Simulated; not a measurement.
**I(V) of Ag(111) / 4.5 Å / 5 layers Al(111) / 5.5 Å / Ag(111)**

Does scattering inside the middle film matter for Ag(111) / 4.5 Å / 5 layers Al(111) / 5.5 Å / Ag(111)?

Program: an electronic-structure code. Level of theory: plane-wave DFT, PBE, PAW files; density and current solved under bias between two reservoirs (Landauer), atoms on ideal sites; PAW set soft_1. Results are calculated unless marked as measured.

## 1. The starting structure

The cell holds 27 atoms: 22 Ag and 5 Al. Its edges and angles: a = 2.889 Å, b = 2.889 Å, c = 80.358 Å, α = 90.0°, β = 90.0°, γ = 120.0°. It derives from Ag and Al. Regions: left lead, 11 atoms (11 Ag); right lead, 11 atoms (11 Ag); film, 5 atoms (5 Al). Vacuum lies along c.

## 2. With a voltage probe of 50 meV

The density is solved on a 8×8 mesh with one point along the slab's normal, since vacuum closes the cell; the transmission takes a finer 14×14 mesh, because tunnelling weighs small parts of the zone. The current is taken at 300 K, and the energy step of 0.036 eV resolves that Fermi function; the density is filled with the wider smearing of 0.1 eV, which the coarser mesh needs. The outer part of each lead acts as a reservoir. The middle film gets a voltage probe: a level width of 0.05 eV and a Fermi level of its own, at which no net current enters it.

Input file input.yaml:

```yaml
crystal:
  lattice:
    - [2.8893797293, 0.0, 0.0]
    - [-1.4446898646, 2.5022762467, 0.0]
    - [0.0, 0.0, 80.3576531888]
  atoms:
    - { symbol: Ag, position: [0.0, 0.0, 0.0871105579] }
    - { symbol: Ag, position: [0.3333333333, 0.6666666667, 0.1164689149] }
    - { symbol: Ag, position: [0.6666666667, 0.3333333333, 0.1458272719] }
    - { symbol: Ag, position: [0.0, 0.0, 0.1751856289] }
    - { symbol: Ag, position: [0.3333333333, 0.6666666667, 0.2045439859] }
    - { symbol: Ag, position: [0.6666666667, 0.3333333333, 0.2339023429] }
    - { symbol: Ag, position: [0.0, 0.0, 0.2632606999] }
    - { symbol: Ag, position: [0.3333333333, 0.6666666667, 0.2926190569] }
    - { symbol: Ag, position: [0.6666666667, 0.3333333333, 0.3219774139] }
    - { symbol: Ag, position: [0.0, 0.0, 0.3513357709] }
    - { symbol: Ag, position: [0.3333333333, 0.6666666667, 0.3806941279] }
    - { symbol: Al, position: [0.6666666667, 0.3333333333, 0.4366937722] }
    - { symbol: Al, position: [0.0, 0.0, 0.4652357948] }
    - { symbol: Al, position: [0.3333333333, 0.6666666667, 0.4937778173] }
    - { symbol: Al, position: [0.6666666667, 0.3333333333, 0.5223198398] }
    - { symbol: Al, position: [0.0, 0.0, 0.5508618623] }
    - { symbol: Ag, position: [0.0, 0.0, 0.6193058721] }
    - { symbol: Ag, position: [0.3333333333, 0.6666666667, 0.6486642291] }
    - { symbol: Ag, position: [0.6666666667, 0.3333333333, 0.6780225861] }
    - { symbol: Ag, position: [0.0, 0.0, 0.7073809431] }
    - { symbol: Ag, position: [0.3333333333, 0.6666666667, 0.7367393001] }
    - { symbol: Ag, position: [0.6666666667, 0.3333333333, 0.7660976571] }
    - { symbol: Ag, position: [0.0, 0.0, 0.7954560141] }
    - { symbol: Ag, position: [0.3333333333, 0.6666666667, 0.8248143711] }
    - { symbol: Ag, position: [0.6666666667, 0.3333333333, 0.8541727281] }
    - { symbol: Ag, position: [0.0, 0.0, 0.8835310851] }
    - { symbol: Ag, position: [0.3333333333, 0.6666666667, 0.9128894421] }
kpoints:
  mp_grid: { grid: [8, 8, 1] }
hamiltonian:
  xc: pbe
  pseudopotentials: { kind: paw, paw: { folder: soft_1 } }
scf:
  occupations: { method: fermi_dirac, width: 0.1 }
  max_iter: 80
output:
  current_voltage:
    leads: [[4, 5], [20, 21]]
    bias: [0.5]
    kmesh: [14, 14]
    de: 0.036
    electrode_ends: [10, 16]
    voltage_probe: { sites: [11, 15], broadening: 0.05 }
  write_potential: true
  write_density: true
  volumetric_format: npy
```

Launch:

```bash
dft run input.yaml --threads 4 --pin off --max-ram 15360MiB --backend cpu --events-out ev --progress --plain --runs-dir out
```

Numbers of over 12 decimals in the logs are rounded to 6 here.

The program printed:

```text
Engine: dft, x86_64-unknown-linux-gnu
Pseudopotentials: kind: paw
Pseudopotential: Ag, paw, valence charge 19, recommended cutoff 420 eV (normal), soft_1/Ag.paw
Pseudopotential: Al, paw, valence charge 3, recommended cutoff 420 eV (normal), soft_1/Al.paw
Functional definition: PBE
  parameter kappa = 0.804
  parameter beta = 0.066725
  exchange = pbe_x(kappa = kappa, mu = beta*pi^2/3)
  correlation = pbe_c(beta = beta)
Crystal: 27 atoms, lattice volume = 580.988 Å³
Basis set: ecut = 420 eV, 11345 PW (Γ)
Bands: 260, of which v1, the nominal top of the filled ones, is band 217 counted from 1 (216 counted from 0)
Symmetry: 6 space group operations
Space group: P3m1 (ITA 156), of the structure as read, at distance tolerance 8.3e-5 Å
k-points: 10 of 64 (time reversal used)
Non-local potential: Ag, projectors of the file, l = 0: 3, l = 1: 2, l = 2: 2, l = 3: 1
Non-local potential: Al, projectors of the file, l = 0: 2, l = 1: 2, l = 2: 1
PAW form: soft (Blöchl's): semilocal exchange-correlation on the pseudo side does not see the compensation charge
PAW one-centre angular grid: Ag, 590 points (default); XC on 64 Gauss nodes
PAW one-centre angular grid: Al, 110 points (default); XC on 64 Gauss nodes
Initial wavefunctions: pseudopotential atomic-orbital guess
Functional: x = pbe(κ = 0.804, μ = 0.219515), c = pbe(β = 0.066725)
SCF iter   1: F=—  HF=-169687.817913 eV  |F-HF|=—  |Δ(HF+E_count)|=         —  Δρ=6.47e-2  dr2=9.87e2  ethr=3.10e-3  ⟨swp⟩=6.6  Hψ=10359  notcnv=0  defer=107
preconditioner: auto → LDOS  [metal: Δε(μ)=0.008 eV  Ē_g=8.311 eV  σ=0.100 eV  W_gap=0.02  n_scr=168 (ndim 8)  ℏωp=24.7 eV  f_vac=0.188  D(μ)=12.64/eV (n_scr^D=50)  β→1.0]
SCF iter   2: F=—  HF=-169685.010624 eV  |F-HF|=—  |Δ(HF+E_count)|=    2.81e0  Δρ=6.70e-2  dr2=1.38e2  ethr=3.10e-3  ⟨swp⟩=2.4  Hψ=5503  notcnv=0  defer=236
SCF iter   3: F=—  HF=-169678.752244 eV  |F-HF|=—  |Δ(HF+E_count)|=    6.26e0  Δρ=1.26e-2  dr2=2.75e1  ethr=3.10e-3  ⟨swp⟩=2.0  Hψ=5089  notcnv=0  defer=242
SCF iter   4: F=—  HF=-169678.555419 eV  |F-HF|=—  |Δ(HF+E_count)|=   1.97e-1  Δρ=3.08e-3  dr2=2.25e0  ethr=3.10e-3  ⟨swp⟩=1.1  Hψ=2930  notcnv=0  defer=240
SCF iter   5: F=—  HF=-169678.557760 eV  |F-HF|=—  |Δ(HF+E_count)|=   2.34e-3  Δρ=1.37e-3  dr2=5.90e-2  ethr=5.21e-4  ⟨swp⟩=1.4  Hψ=2437  notcnv=0  defer=241
SCF iter   6: F=—  HF=-169678.557851 eV  |F-HF|=—  |Δ(HF+E_count)|=   9.10e-5  Δρ=4.74e-4  dr2=4.87e-2  ethr=1.36e-5  ⟨swp⟩=1.8  Hψ=3006  notcnv=0  defer=241
SCF iter   7: F=—  HF=-169678.558091 eV  |F-HF|=—  |Δ(HF+E_count)|=   2.40e-4  Δρ=1.26e-4  dr2=1.32e-3  ethr=1.12e-5  ⟨swp⟩=1.3  Hψ=2356  notcnv=0  defer=241
SCF iter   8: F=—  HF=-169678.558063 eV  |F-HF|=—  |Δ(HF+E_count)|=   2.78e-5  Δρ=3.63e-5  dr2=9.42e-5  ethr=3.05e-7  ⟨swp⟩=2.0  Hψ=3369  notcnv=0  defer=241
SCF iter   9: F=—  HF=-169678.558550 eV  |F-HF|=—  |Δ(HF+E_count)|=   4.86e-4  Δρ=1.46e-5  dr2=1.49e-5  ethr=2.18e-8  ⟨swp⟩=1.4  Hψ=2921  notcnv=0  defer=241
SCF iter  10: F=—  HF=-169678.558550 eV  |F-HF|=—  |Δ(HF+E_count)|=   2.32e-7  Δρ=3.84e-6  dr2=1.49e-7  ethr=3.44e-9  ⟨swp⟩=1.5  Hψ=2625  notcnv=0  defer=241
SCF iter  11: F=-169678.558550 eV  HF=-169678.558550 eV  |F-HF|=2.92e-8  |Δ(HF+E_count)|=   5.92e-8  Δρ=2.42e-6  dr2=3.74e-8  ethr=2.31e-11  ⟨swp⟩=13.0  Hψ=10836  notcnv=0
SCF 1 converged in 11 iterations: F = -169678.558550 eV  dr2 = 3.74e-8
  greatest PAW one-centre occupation: 1.001 electrons in one spin orbital (limit 2), on the Ag atom at site 8 (counted from 0), in its partial waves of l = 0
bias +0 V, iteration  1: dr2 8.48e-2 eV, mean Fermi level 11.3435 eV
bias +0 V, iteration  2: dr2 3.06e-3 eV, mean Fermi level 11.3420 eV
bias +0 V, iteration  3: dr2 7.44e-4 eV, mean Fermi level 11.3445 eV
bias +0 V, iteration  4: dr2 2.17e-5 eV, mean Fermi level 11.3442 eV
bias +0 V, iteration  5: dr2 1.24e-6 eV, mean Fermi level 11.3444 eV
bias +0 V, iteration  6: dr2 1.04e-7 eV, mean Fermi level 11.3444 eV
bias +0 V, iteration  7: dr2 1.22e-8 eV, mean Fermi level 11.3445 eV
transmission: 114 of 1104 steps passed
transmission: 222 of 1104 steps passed
[...]
transmission: 1104 of 1104 steps passed
bias +0.5 V, iteration  1: dr2 1.62e2 eV, mean Fermi level 11.3135 eV
bias +0.5 V, iteration  2: dr2 1.31e1 eV, mean Fermi level 11.3058 eV
bias +0.5 V, iteration  3: dr2 8.34e-1 eV, mean Fermi level 11.3112 eV
bias +0.5 V, iteration  4: dr2 2.70e-2 eV, mean Fermi level 11.3116 eV
bias +0.5 V, iteration  5: dr2 1.04e-4 eV, mean Fermi level 11.3116 eV
bias +0.5 V, iteration  6: dr2 6.29e-5 eV, mean Fermi level 11.3115 eV
bias +0.5 V, iteration  7: dr2 1.51e-5 eV, mean Fermi level 11.3115 eV
bias +0.5 V, iteration  8: dr2 1.57e-6 eV, mean Fermi level 11.3115 eV
bias +0.5 V, iteration  9: dr2 1.08e-7 eV, mean Fermi level 11.3115 eV
bias +0.5 V, iteration 10: dr2 4.63e-9 eV, mean Fermi level 11.3115 eV
transmission: 114 of 1104 steps passed
transmission: 222 of 1104 steps passed
[...]
transmission: 1104 of 1104 steps passed
bias +0.5 V, iteration  1: dr2 6.22e-2 eV, mean Fermi level 11.3159 eV
bias +0.5 V, iteration  2: dr2 1.16e-3 eV, mean Fermi level 11.3138 eV
bias +0.5 V, iteration  3: dr2 1.08e-4 eV, mean Fermi level 11.3139 eV
bias +0.5 V, iteration  4: dr2 2.09e-6 eV, mean Fermi level 11.3139 eV
bias +0.5 V, iteration  5: dr2 6.59e-8 eV, mean Fermi level 11.3139 eV
transmission: 114 of 1104 steps passed
transmission: 222 of 1104 steps passed
[...]
transmission: 1104 of 1104 steps passed
bias +0.5 V, iteration  1: dr2 1.83e-2 eV, mean Fermi level 11.3115 eV
bias +0.5 V, iteration  2: dr2 2.88e-4 eV, mean Fermi level 11.3127 eV
bias +0.5 V, iteration  3: dr2 2.23e-5 eV, mean Fermi level 11.3126 eV
bias +0.5 V, iteration  4: dr2 3.58e-6 eV, mean Fermi level 11.3126 eV
bias +0.5 V, iteration  5: dr2 2.11e-7 eV, mean Fermi level 11.3126 eV
bias +0.5 V, iteration  6: dr2 1.13e-8 eV, mean Fermi level 11.3126 eV
transmission: 114 of 1104 steps passed
transmission: 222 of 1104 steps passed
[...]
transmission: 1104 of 1104 steps passed
WARN: The output density's exchange-correlation potential varies sharply where the density is thin. Do not read a vacuum level from v_tot or v_xc, or from such a field of the output density. On a cell that repeats whose density bears no net charge and no dipole along the vacuum's axis use v_es (v_loc + v_h of the components); under efield.dipole_correction with no amplitude use v_es + v_field, which holds any externa [...]
SCF converged after 11 iterations
Free energy (F): -169678.558550 eV
Harris-Foulkes:  -169678.558550 eV  (|F-HF|=2.92e-8)
Internal energy: -169678.213253 eV  (E = F + TS)
E sigma→0 (E₀):  -169678.385902 eV
Entropy (-TS):   -0.345297 eV (-12.789 meV/atom)
Fermi energy:    11.336655 eV
--- Per-component energies (eV) ---
  E_band       = -7531.178825
  E_kinetic    = 10401.497737
  E_local      = -863070.721573  (includes V_loc(G=0)·N_el)
  E_nonlocal   = 748.429681
  E_hartree    = 429992.081948
  E_xc         = -3685.539364
  E_vxc        = -4571.976116  (∫ρ·V_xc dr)
  E_paw        = -89366.905337  (= ΣΔE_a)
  E_vpaw       = -11022.608589  (= ΣTr[D̂ρ^β])
  E_aug_tail   = 0.008200  (compensation charges beyond the density's cutoff)
  E_ewald      = 345302.935455
  E_smearing   = -0.345297  (= −TS)
  E_closure    = -0.000000  (closes the sum)
  Σ components = -169678.558550   (vs F -169678.558550, Δ=0.00e0)
--- Band table (eV; the first three rows and the last of 10) ---
  k-point 0: bands = [... 213 lower, 8.3411, 8.3417, 8.3417, 8.4109, 8.4109, 8.4120, 8.4120, 9.1867, ... 39 higher]
  k-point 1: bands = [... 213 lower, 8.3593, 8.4306, 8.4316, 8.7181, 8.7288, 9.3401, 9.3480, 10.1046, ... 39 higher]
  k-point 2: bands = [... 213 lower, 9.0452, 9.0642, 9.3289, 9.7915, 9.8029, 10.6084, 10.6186, 11.4683, ... 39 higher]
  k-point 9: bands = [... 213 lower, 13.5965, 13.5976, 13.6460, 13.6469, 13.6617, 13.6824, 13.6829, 13.8152, ... 39 higher]
--- Current–voltage curve ---
  leads      : [4, 5] from 7.00 to 30.59 and [20, 21] from 49.77 to 73.36 Å, reservoirs outside 22.01 and 58.34
  electrodes : end at 30.59 and 49.77 Å
  density    : 290 bands, filled at a thermal energy of 1.000e-1 eV; current at 300 K
  bias (V)   current (A)   every other point   every other energy   edges, levels   drop (V)   electrons moved   misfit (meV)   iterations
        +0      0.0000e0            0.0000e0             0.0000e0        0.0000e0     +0.000            0.00e0           44.3   7
      +0.5     1.1965e-6           1.2262e-6            1.1963e-6      1.7258e-13     +0.489           6.46e-3           45.0   21
  At 0 V the conductance is 2.3550e-6 S, 3.2573e13 S/m².
```

The job ended after 4.4 min (4 threads of Intel Xeon Platinum 8559C (Emerald Rapids), shared host; peak memory 3.8 GiB; 16 min of CPU time).

This step gave:

```yaml
free_energy: -169678.5585 eV
energy_at_zero_smearing: -169678.3859 eV
fermi_energy: 11.34 eV
conductance_at_0_v: 3.26e13 S/m²
conductance_at_0_v_per_cell: 0.03039 G₀
current_at_0p5_v: 1.20e-6 A
voltage_drop_at_0p5_v: 0.4891 V
cell_area: 7.230 Å²
i_v_at_the_lowest_positive_bias_per_cell: 0.03089 G₀
```

Cell area 7.230 Å². The current through one cell, I by bias:

| bias (V) | current through one cell, I (μA) |
| --- | --- |
| 0.000 | 0 |
| 0.500 | 1.20 |

Curves for up to five of the biases; the window between the two Fermi levels is ±V/2. Table of transmission per spin, zone mean by energy, zero at the mean Fermi level; read off at these points:

| energy (eV) | 0 V | 0.5 V |
| --- | --- | --- |
| -0.540 | - | 0.0133 |
| -0.504 | - | 0.0137 |
| -0.468 | - | 0.0149 |
| -0.432 | - | 0.0167 |
| -0.396 | - | 0.0185 |
| -0.360 | - | 0.0200 |
| -0.324 | - | 0.0209 |
| -0.288 | 0.0133 | 0.0211 |
| -0.252 | 0.0136 | 0.0201 |
| -0.216 | 0.0148 | 0.0182 |
| -0.180 | 0.0169 | 0.0157 |
| -0.144 | 0.0194 | 0.0145 |
| -0.108 | 0.0214 | 0.0141 |
| -0.072 | 0.0217 | 0.0147 |
| -0.036 | 0.0207 | 0.0162 |
| 0.000 | 0.0189 | 0.0188 |
| 0.036 | 0.0174 | 0.0218 |
| 0.072 | 0.0170 | 0.0239 |
| 0.108 | 0.0173 | 0.0242 |
| 0.144 | 0.0171 | 0.0231 |
| 0.180 | 0.0159 | 0.0214 |
| 0.216 | 0.0142 | 0.0203 |
| 0.252 | 0.0133 | 0.0203 |
| 0.288 | 0.0132 | 0.0205 |
| 0.324 | - | 0.0203 |
| 0.360 | - | 0.0189 |
| 0.396 | - | 0.0170 |
| 0.432 | - | 0.0159 |
| 0.468 | - | 0.0157 |
| 0.504 | - | 0.0150 |
| 0.540 | - | 0.0172 |

Table of open channels of the leads at 0 V, zone mean by energy, zero at the Fermi level:

| energy (eV) | channels left | channels right |
| --- | --- | --- |
| -0.288 | 0.842 | 0.842 |
| -0.252 | 0.842 | 0.842 |
| -0.216 | 0.842 | 0.842 |
| -0.180 | 0.842 | 0.842 |
| -0.144 | 0.842 | 0.842 |
| -0.108 | 0.842 | 0.842 |
| -0.072 | 0.842 | 0.842 |
| -0.036 | 0.842 | 0.842 |
| 0.000 | 0.842 | 0.842 |
| 0.036 | 0.842 | 0.842 |
| 0.072 | 0.811 | 0.811 |
| 0.108 | 0.811 | 0.811 |
| 0.144 | 0.811 | 0.811 |
| 0.180 | 0.811 | 0.811 |
| 0.216 | 0.811 | 0.811 |
| 0.252 | 0.811 | 0.811 |
| 0.288 | 0.811 | 0.811 |

Table of Hartree potential energy less that at 0 V, planar mean, 0.5 V by z:

| z (Å) | Hartree potential energy less that at 0 V, planar mean, 0.5 V (eV) |
| --- | --- |
| 0.0 | -0.0311 |
| 2.5 | 0.0847 |
| 5.0 | 0.193 |
| 7.5 | 0.217 |
| 10.0 | 0.217 |
| 12.5 | 0.216 |
| 15.0 | 0.215 |
| 17.5 | 0.213 |
| 20.0 | 0.212 |
| 22.5 | 0.212 |
| 25.0 | 0.211 |
| 27.5 | 0.213 |
| 30.0 | 0.212 |
| 32.5 | 0.187 |
| 35.0 | 0.153 |
| 37.5 | 0.155 |
| 40.0 | 0.155 |
| 42.5 | 0.152 |
| 45.0 | 0.155 |
| 47.5 | -0.119 |
| 50.0 | -0.274 |
| 52.5 | -0.280 |
| 55.0 | -0.275 |
| 57.5 | -0.277 |
| 60.0 | -0.276 |
| 62.5 | -0.276 |
| 65.0 | -0.279 |
| 67.5 | -0.280 |
| 70.0 | -0.280 |
| 72.5 | -0.281 |
| 75.0 | -0.267 |
| 77.5 | -0.164 |
| 80.0 | -0.0477 |

The biased cycles converged, and the potential of a lead differs from one period to the next by at most 45 meV, within some hundredths of an eV as wanted.

By hand: at 0.5 V the transmission averages 0.0190 per spin between −V/2 and V/2, so I ≈ G0 T V = 7.748×10⁻⁵ S × 0.0190 × 0.5 V = 7.4e-7 A, against 1.2e-6 A from the program's sum. The listed transmission is the coherent part alone; the rest of the current passes by way of the voltage probe.

(Part 1 of 2 ends here.)

[Logs are printed without paths, hosts, clocks, repeated set-up lines and the standing remarks that a program may print on its own settings, such as how far it seeks lower states.]

[Hosts, paths, dates, database ids (printed as entryN), source tags and the programs' standing remarks are cut or masked in the printed files.]
